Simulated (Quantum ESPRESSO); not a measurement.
# MnS: which magnetic order is lowest, part 2 of 3

A self-consistent run ends on one state, which hangs on the start. Several orders of MnS are started in Quantum ESPRESSO and their energies compared.

Quantum ESPRESSO 7.5; PBEsol with U = 4 eV on Mn d (ortho-atomic projectors); plane waves with GBRV 1.5 PBEsol potentials, no spin-orbit coupling.

So far: Starting point; Run 1, typed as ferro +.

The database entry behind the starting cell differs from later determinations by our own check (an axis about 0.2 % short against later determinations), so it need not match the best structure at ambient conditions.

## Step 3: Run 2 (antiferro q=(0,1/2,1/2) +−)

The cell is doubled to 4 atoms to hold this order. The wavevector q is in fractions of the reciprocal vectors of the crystal's primitive cell, as the cells of these inputs are built from it; moments change sign between cells as cos(2π q·R).

Input file pw.in:

```
&CONTROL
  calculation = 'scf'
  prefix = 'pwscf'
  outdir = './tmp'
  pseudo_dir = './pseudo'
  disk_io = 'nowf'
/
&SYSTEM
  ibrav = 0
  nat = 4
  ntyp = 3
  ecutwfc = 40
  ecutrho = 280
  nbnd = 30
  occupations = 'smearing'
  smearing = 'fd'
  degauss = 0.00367493
  nspin = 2
  starting_magnetization(1) = 0.3
  starting_magnetization(2) = -0.3
  starting_magnetization(3) = 0
/
&ELECTRONS
  conv_thr = 8d-09
  electron_maxstep = 150
  mixing_beta = 0.3
/
ATOMIC_SPECIES
Mn1    54.9380 mn_pbesol_v1.5.uspp.F.UPF
Mn2    54.9380 mn_pbesol_v1.5.uspp.F.UPF
S      32.0600 s_pbesol_v1.4.uspp.F.UPF
CELL_PARAMETERS angstrom
   0.0000000000    2.6045000000    2.6045000000
   5.2090000000    0.0000000000    5.2090000000
   5.2090000000    2.6045000000    2.6045000000
ATOMIC_POSITIONS crystal
Mn1     0.0000000000    0.0000000000    0.0000000000
Mn2     0.0000000000    0.5000000000    0.0000000000
S       0.5000000000    0.0000000000    0.5000000000
S       0.5000000000    0.5000000000    0.5000000000
K_POINTS automatic
6 3 6 0 0 0
HUBBARD {ortho-atomic}
U Mn1-3d 4.0000
U Mn2-3d 4.0000
```

Started as:

```sh
$ OMP_NUM_THREADS=1 mpirun -n 4 pw.x -nk 4 -in pw.in > pw.out
```

Log:

```text
[banner, memory and clock lines left out]
Program PWSCF v.7.5 starts

     Message from routine setup:
     using ibrav=0 with symmetry is DISCOURAGED, use correct ibrav instead

     bravais-lattice index     =            0
     lattice parameter (alat)  =       6.9605  a.u.
     unit-cell volume          =     476.9026 (a.u.)^3
     number of atoms/cell      =            4
     number of atomic types    =            3
     number of electrons       =        42.00
     number of Kohn-Sham states=           30
     kinetic-energy cutoff     =      40.0000  Ry
     charge density cutoff     =     280.0000  Ry
     scf convergence threshold =      8.0E-09
     mixing beta               =       0.3000
     number of iterations used =            8  plain     mixing
     Exchange-correlation= SLA  PW   PSX  PSC
                           (   1   4  10   8   0   0   0)
     Hubbard projectors: ortho-atomic
     Hubbard parameters of DFT+U (Dudarev formulation) in eV:
     U(Mn1-3d) =  4.0000
     U(Mn2-3d) =  4.0000

     Internal variables: lda_plus_u =T, lda_plus_u_kind = 0

     Internal variables: orbital_resolved =F, hub_pot_fix =F, apply_U = F

     celldm(1)=   6.960465  celldm(2)=   0.000000  celldm(3)=   0.000000
     celldm(4)=   0.000000  celldm(5)=   0.000000  celldm(6)=   0.000000

     crystal axes: (cart. coord. in units of alat)
               a(1) = (   0.000000   0.707107   0.707107 )
               a(2) = (   1.414214   0.000000   1.414214 )
               a(3) = (   1.414214   0.707107   0.707107 )

     reciprocal axes: (cart. coord. in units 2 pi/alat)
               b(1) = ( -0.707107  0.707107  0.707107 )
               b(2) = (  0.000000 -0.707107  0.707107 )
               b(3) = (  0.707107  0.707107 -0.707107 )

     PseudoPot. # 1 for Mn read from file:
     mn_pbesol_v1.5.uspp.F.UPF
     Pseudo is Ultrasoft + core correction, Zval = 15.0

     PseudoPot. # 2 for Mn read from file:
     mn_pbesol_v1.5.uspp.F.UPF
     Pseudo is Ultrasoft + core correction, Zval = 15.0

     PseudoPot. # 3 for S  read from file:
     s_pbesol_v1.4.uspp.F.UPF
     Pseudo is Ultrasoft + core correction, Zval =  6.0

     atomic species   valence    mass     pseudopotential
     Mn1              15.00    54.93800     Mn( 1.00)
     Mn2              15.00    54.93800     Mn( 1.00)
     S                 6.00    32.06000     S ( 1.00)

     Starting magnetic structure
     atomic species   magnetization
     Mn1             0.300
     Mn2            -0.300
     S               0.000

     16 Sym. Ops., with inversion, found

   Cartesian axes

     site n.     atom                  positions (alat units)
         1        Mn1    tau(   1) = (   0.0000000   0.0000000   0.0000000  )
         2        Mn2    tau(   2) = (   0.7071068   0.0000000   0.7071068  )
         3        S      tau(   3) = (   0.7071068   0.7071068   0.7071068  )
         4        S      tau(   4) = (   1.4142136   0.7071068   1.4142136  )

     number of k points=    20  Fermi-Dirac smearing, width (Ry)=  0.0037
                       cart. coord. in units 2pi/alat
        k(    1) = (   0.0000000   0.0000000   0.0000000), wk =   0.0092593
        k(    2) = (   0.1178511   0.1178511  -0.1178511), wk =   0.0740741
        k(    3) = (   0.2357023   0.2357023  -0.2357023), wk =   0.0740741
        k(    4) = (  -0.3535534  -0.3535534   0.3535534), wk =   0.0185185
        k(    5) = (   0.0000000  -0.2357023   0.2357023), wk =   0.0370370
        [... 15 further k-points ...]

     Dense  grid:    37729 G-vectors     FFT dimensions: (  40,  75,  72)

     Smooth grid:    16243 G-vectors     FFT dimensions: (  30,  60,  50)

     Check: negative core charge=   -0.000037
     Generating pointlists ...
     new r_m :   0.2917 (alat units)  2.0302 (a.u.) for type    1
     new r_m :   0.2917 (alat units)  2.0302 (a.u.) for type    2
     new r_m :   0.2917 (alat units)  2.0302 (a.u.) for type    3

     Initial potential from superposition of free atoms

     starting charge      40.9998, renormalised to      42.0000

     STARTING HUBBARD OCCUPATIONS:

     =================== HUBBARD OCCUPATIONS ===================
     ------------------------ ATOM    1 ------------------------
     Tr[ns(  1)] (up, down, total) =   5.00000  0.00000  5.00000
     Atomic magnetic moment for atom   1 =   5.00000
     [... lines left out ...]
     ------------------------ ATOM    2 ------------------------
     Tr[ns(  2)] (up, down, total) =   0.00000  5.00000  5.00000
     Atomic magnetic moment for atom   2 =  -5.00000
     [... lines left out ...]
     Number of occupied Hubbard levels =   10.0000

     Atomic wfc used for Hubbard projectors are orthogonalized

     Starting wfcs are   34 randomized atomic wfcs

     Self-consistent Calculation

     iteration #  1     ecut=    40.00 Ry     beta= 0.30
     Davidson diagonalization with overlap
     ethr =  1.00E-02,  avg # of iterations =  4.6

     =================== HUBBARD OCCUPATIONS ===================
     ------------------------ ATOM    1 ------------------------
     Tr[ns(  1)] (up, down, total) =   4.85178  0.15258  5.00436
     Atomic magnetic moment for atom   1 =   4.69920
     [... lines left out ...]
     ------------------------ ATOM    2 ------------------------
     Tr[ns(  2)] (up, down, total) =   0.15257  4.85150  5.00407
     Atomic magnetic moment for atom   2 =  -4.69893
     [... lines left out ...]
     Number of occupied Hubbard levels =   10.0084

     total energy              =    -470.01045462 Ry
     estimated scf accuracy    <       0.96801057 Ry

     total magnetization       =    -0.00 Bohr mag/cell
     absolute magnetization    =     9.62 Bohr mag/cell

     iteration #  2     ecut=    40.00 Ry     beta= 0.30
     Davidson diagonalization with overlap
     ethr =  2.30E-03,  avg # of iterations =  2.0

     total energy              =    -470.17063864 Ry
     estimated scf accuracy    <       0.05148270 Ry

     total magnetization       =     0.00 Bohr mag/cell
     absolute magnetization    =     9.68 Bohr mag/cell

     [... further iterations left out ...]

     iteration # 11     ecut=    40.00 Ry     beta= 0.30
     Davidson diagonalization with overlap
     ethr =  8.30E-10,  avg # of iterations =  2.2

     negative rho (up, down):  1.903E-04 3.773E-04

     total energy              =    -470.19310383 Ry
     estimated scf accuracy    <       0.00000002 Ry

     total magnetization       =     0.00 Bohr mag/cell
     absolute magnetization    =     9.71 Bohr mag/cell

     iteration # 12     ecut=    40.00 Ry     beta= 0.30
     Davidson diagonalization with overlap
     ethr =  5.84E-11,  avg # of iterations =  3.9

     negative rho (up, down):  1.902E-04 3.772E-04

     Magnetic moment per site  (integrated on atomic sphere of radius R)
     atom   1 (R=0.292)  charge= 13.1411  magn=  4.4749
     atom   2 (R=0.292)  charge= 13.1411  magn= -4.4749
     atom   3 (R=0.292)  charge=  4.6959  magn= -0.0367
     atom   4 (R=0.292)  charge=  4.6960  magn=  0.0367

     End of self-consistent calculation

     =================== HUBBARD OCCUPATIONS ===================
     ------------------------ ATOM    1 ------------------------
     Tr[ns(  1)] (up, down, total) =   4.96683  0.27317  5.24000
     Atomic magnetic moment for atom   1 =   4.69366
     [... lines left out ...]
     ------------------------ ATOM    2 ------------------------
     Tr[ns(  2)] (up, down, total) =   0.27317  4.96683  5.24000
     Atomic magnetic moment for atom   2 =  -4.69366
     [... lines left out ...]
     Number of occupied Hubbard levels =   10.4800

     [... lines left out ...]
     the Fermi energy is    10.4454 ev

!    total energy              =    -470.19310385 Ry
     estimated scf accuracy    <          7.3E-10 Ry
     smearing contrib. (-TS)   =      -0.00000106 Ry
     internal energy E=F+TS    =    -470.19310278 Ry

     The total energy is F=E-TS. E is the sum of the following terms:
     one-electron contribution =    -264.99227185 Ry
     hartree contribution      =     147.46738311 Ry
     xc contribution           =     -69.76505899 Ry
     ewald contribution        =    -282.98656422 Ry
     Hubbard energy            =       0.08340917 Ry

     total magnetization       =    -0.00 Bohr mag/cell
     absolute magnetization    =     9.71 Bohr mag/cell

     convergence has been achieved in  12 iterations
```

Elapsed: 25 s, on 4 MPI ranks of Arm Neoverse V2, shared host; peak memory 0.56 GiB; 98 s of CPU time.

Spin moment in the atom's sphere by atom:

| atom | spin moment in the atom's sphere (μB) |
| --- | --- |
| Mn1 | 4.47 |
| Mn2 | -4.47 |
| S3 | -0.04 |
| S4 | 0.04 |

Read from the output:

```
smearing term TS       : 1.45e-5 eV
magnetization          : 0 μB
absolute magnetization : 9.706 μB
final state            : antiferromagnetic
```

Spin density in the ac plane of the conventional cell at fractional y = 0.000, with atoms of Mn and S within 0.2 Å of it.

Ten even steps from '0' (-6.4 e/Å³) to '9' (6.2 e/Å³), each cell a mean:
```
86555555555557
55555555555555
55555555555555
55555555555555
55555444445555
55554421345555
55554410345555
55554433445555
55555444455555
55555555555555
55555555555555
65555555555556
97555555555558
```
Columns run along a (5.2 Å), rows up along c (5.2 Å), edges of the conventional cell, whose origin can differ from the input's. Atoms in or near the plane, at fractional coordinates: Mn at (0.00, 0.00), Mn at (0.50, 0.50), S at (0.50, 0.00), S at (0.00, 0.50).

Valence density in the ac plane of the conventional cell at fractional y = 0.000, with atoms of Mn and S within 0.2 Å of it. It is the smooth field of the valence electrons, not physical close to the nuclei.

Ten steps, logarithmic in the rise over the least value, from '_' (0 e/Å³) to '@' (16 e/Å³), each cell a mean:
```
@@##--..::==----==--..::++@@
**==..__..--====--::..__::++
....______..::::::..______..
::..________......______..::
==--::..__::++++--..__..----
--==--....++@@@@##--..::==--
==----::::**@@@@%%--..--==--
====--....==##%%**::..::--==
--::..____..----::____..::--
....______........______....
--..____..::----::..____..::
%%++::..::--======::....==##
@@%%--..::==--====--::::**@@
```
Columns run along a (5.2 Å), rows up along c (5.2 Å), edges of the conventional cell, whose origin can differ from the input's. Atoms in or near the plane, at fractional coordinates: Mn at (0.00, 0.00), Mn at (0.50, 0.50), S at (0.50, 0.00), S at (0.00, 0.50).

## Step 4: Run 3, typed as antiferro q=(0,0,1/2) +−

This order needs a doubled cell of 4 atoms.

pw.in, as its differences from that of step 3:

```diff
@@ -33,11 +33,11 @@
    0.0000000000    2.6045000000    2.6045000000
-   5.2090000000    0.0000000000    5.2090000000
-   5.2090000000    2.6045000000    2.6045000000
+   2.6045000000    0.0000000000    2.6045000000
+   5.2090000000    5.2090000000    0.0000000000
 ATOMIC_POSITIONS crystal
 Mn1     0.0000000000    0.0000000000    0.0000000000
-Mn2     0.0000000000    0.5000000000    0.0000000000
-S       0.5000000000    0.0000000000    0.5000000000
-S       0.5000000000    0.5000000000    0.5000000000
+Mn2     0.0000000000    0.0000000000    0.5000000000
+S       0.5000000000    0.5000000000    0.2500000000
+S       0.5000000000    0.5000000000    0.7500000000
 K_POINTS automatic
-6 3 6 0 0 0
+6 6 3 0 0 0
 HUBBARD {ortho-atomic}
```

Log:

```text
     [... lines left out ...]
Program PWSCF v.7.5 starts
     [... lines left out ...]
     number of atoms/cell      =            4
     [... lines left out ...]
     number of electrons       =        42.00
     number of Kohn-Sham states=           30
     kinetic-energy cutoff     =      40.0000  Ry
     charge density cutoff     =     280.0000  Ry
     scf convergence threshold =      8.0E-09
     [... lines left out ...]
     12 Sym. Ops., with inversion, found
     [... lines left out ...]
     number of k points=    16  Fermi-Dirac smearing, width (Ry)=  0.0037
     [... lines left out ...]
     iteration # 13     ecut=    40.00 Ry     beta= 0.30
     [... lines left out ...]
     Magnetic moment per site  (integrated on atomic sphere of radius R)
     atom   1 (R=0.292)  charge= 13.1510  magn=  4.4172
     atom   2 (R=0.292)  charge= 13.1511  magn= -4.4171
     atom   3 (R=0.292)  charge=  4.6909  magn=  0.0000
     atom   4 (R=0.292)  charge=  4.6909  magn=  0.0000
     [... lines left out ...]
     Tr[ns(  1)] (up, down, total) =   4.96460  0.30372  5.26831
     [... lines left out ...]
     Tr[ns(  2)] (up, down, total) =   0.30372  4.96460  5.26831
     [... lines left out ...]
     the Fermi energy is    10.4403 ev
!    total energy              =    -470.19822058 Ry
     estimated scf accuracy    <          2.8E-09 Ry
     smearing contrib. (-TS)   =      -0.00000000 Ry
     [... lines left out ...]
     total magnetization       =     0.00 Bohr mag/cell
     absolute magnetization    =     9.46 Bohr mag/cell
     convergence has been achieved in  13 iterations
```

It took 16 s on 4 MPI ranks; peak memory 0.44 GiB.

Spin moment in the atom's sphere by atom:

| atom | spin moment in the atom's sphere (μB) |
| --- | --- |
| Mn1 | 4.42 |
| Mn2 | -4.42 |
| S3 | 0.00 |
| S4 | 0.00 |

Numbers from this step:

```yaml
smearing_term_ts: 2.80e-11 eV
magnetization: 0 μB
absolute_magnetization: 9.457 μB
final_state: antiferromagnetic
```

## Step 5: Energies of the orders

An order is kept where moments of 0.15 μB or more survive with the typed signs; meshes match where a doubled cell samples the same k points as the first cell.

Orders:

| start | final state | typed order kept | energy over the lowest (meV a seeded atom) | largest site moment (μB) | net moment (μB a cell of the first run) | mesh matched | CPU time (s) |
| --- | --- | --- | --- | --- | --- | --- | --- |
| ferro + | ferromagnetic | yes | 52.39 | 4.498 | 5 | yes | 17.54 |
| antiferro q=(0,1/2,1/2) +- | antiferromagnetic | yes | 34.81 | 4.475 | 0 | yes | 98.08 |
| antiferro q=(0,0,1/2) +- | antiferromagnetic | yes | 0 | 4.417 | 0 | yes | 63.62 |

## Step 6: Couplings from the energies

E = −Σ J e·e over ordered pairs of unit vectors, so each pair counts twice. As many shells are taken as there are differences of energy, so the couplings are solved for and no residual tests the model; further shells are folded in, and shells whose pairs keep their relative signs in all orders cancel and are not probed. Couplings from the energies:

| pair | distance (Å) | neighbours an atom | J (meV) |
| --- | --- | --- | --- |
| Mn-Mn | 3.683 | 12 | -1.099 |
| Mn-Mn | 5.209 | 6 | -3.267 |

## Step 7: The lowest state again, with its states saved

pw.in, as its differences from that of step 4:

```diff
@@ -5,3 +5,3 @@
   pseudo_dir = './pseudo'
-  disk_io = 'nowf'
+  disk_io = 'low'
 /
@@ -9,2 +9,3 @@
   ibrav = 0
+  celldm(1) = 8
   nat = 4
@@ -13,3 +14,3 @@
   ecutrho = 280
-  nbnd = 30
+  nbnd = 34
   occupations = 'smearing'
@@ -31,6 +32,6 @@
 S      32.0600 s_pbesol_v1.4.uspp.F.UPF
-CELL_PARAMETERS angstrom
-   0.0000000000    2.6045000000    2.6045000000
-   2.6045000000    0.0000000000    2.6045000000
-   5.2090000000    5.2090000000    0.0000000000
+CELL_PARAMETERS alat
+   0.0000000000000    0.6152239614485    0.6152239614485
+   0.6152239614485    0.0000000000000    0.6152239614485
+   1.2304479228970    1.2304479228970    0.0000000000000
 ATOMIC_POSITIONS crystal
```

Log:

```text
     [... lines left out ...]
Program PWSCF v.7.5 starts
     [... lines left out ...]
     number of atoms/cell      =            4
     [... lines left out ...]
     number of electrons       =        42.00
     number of Kohn-Sham states=           34
     kinetic-energy cutoff     =      40.0000  Ry
     charge density cutoff     =     280.0000  Ry
     scf convergence threshold =      8.0E-09
     [... lines left out ...]
     12 Sym. Ops., with inversion, found
     [... lines left out ...]
     number of k points=    16  Fermi-Dirac smearing, width (Ry)=  0.0037
     [... lines left out ...]
     iteration # 12     ecut=    40.00 Ry     beta= 0.30
     [... lines left out ...]
     Magnetic moment per site  (integrated on atomic sphere of radius R)
     atom   1 (R=0.254)  charge= 13.1510  magn=  4.4172
     atom   2 (R=0.254)  charge= 13.1511  magn= -4.4171
     atom   3 (R=0.254)  charge=  4.6909  magn=  0.0000
     atom   4 (R=0.254)  charge=  4.6909  magn=  0.0000
     [... lines left out ...]
     Tr[ns(  1)] (up, down, total) =   4.96460  0.30372  5.26832
     [... lines left out ...]
     Tr[ns(  2)] (up, down, total) =   0.30372  4.96460  5.26832
     [... lines left out ...]
     the Fermi energy is    10.3635 ev
!    total energy              =    -470.19822058 Ry
     estimated scf accuracy    <          4.4E-10 Ry
     smearing contrib. (-TS)   =      -0.00000000 Ry
     [... lines left out ...]
     total magnetization       =     0.00 Bohr mag/cell
     absolute magnetization    =     9.46 Bohr mag/cell
     convergence has been achieved in  12 iterations
```

The job ended after 16 s (4 MPI ranks; peak memory 0.45 GiB).

Read from the output:

- smearing term TS: 4.09e-11 eV
- magnetization: 0 μB
- absolute magnetization: 9.457 μB
- final state: antiferromagnetic
- largest moment: 4.417 μB

(Continued in part 3 of 3.)

[Logs and program files are shortened in this print: banners, set-up blocks, solver, clock and traceback lines can be left out without a mark of their own.]

[Logs are printed without paths, hosts, clocks, repeated set-up lines and the standing remarks that a program may print on its own settings, such as how far it seeks lower states.]

[Hosts, paths, dates, database ids (printed as entryN), source tags and the programs' standing remarks are cut or masked in the printed files.]

[Where a cell is said to come from a database of computed structures, the database is the Materials Project.]
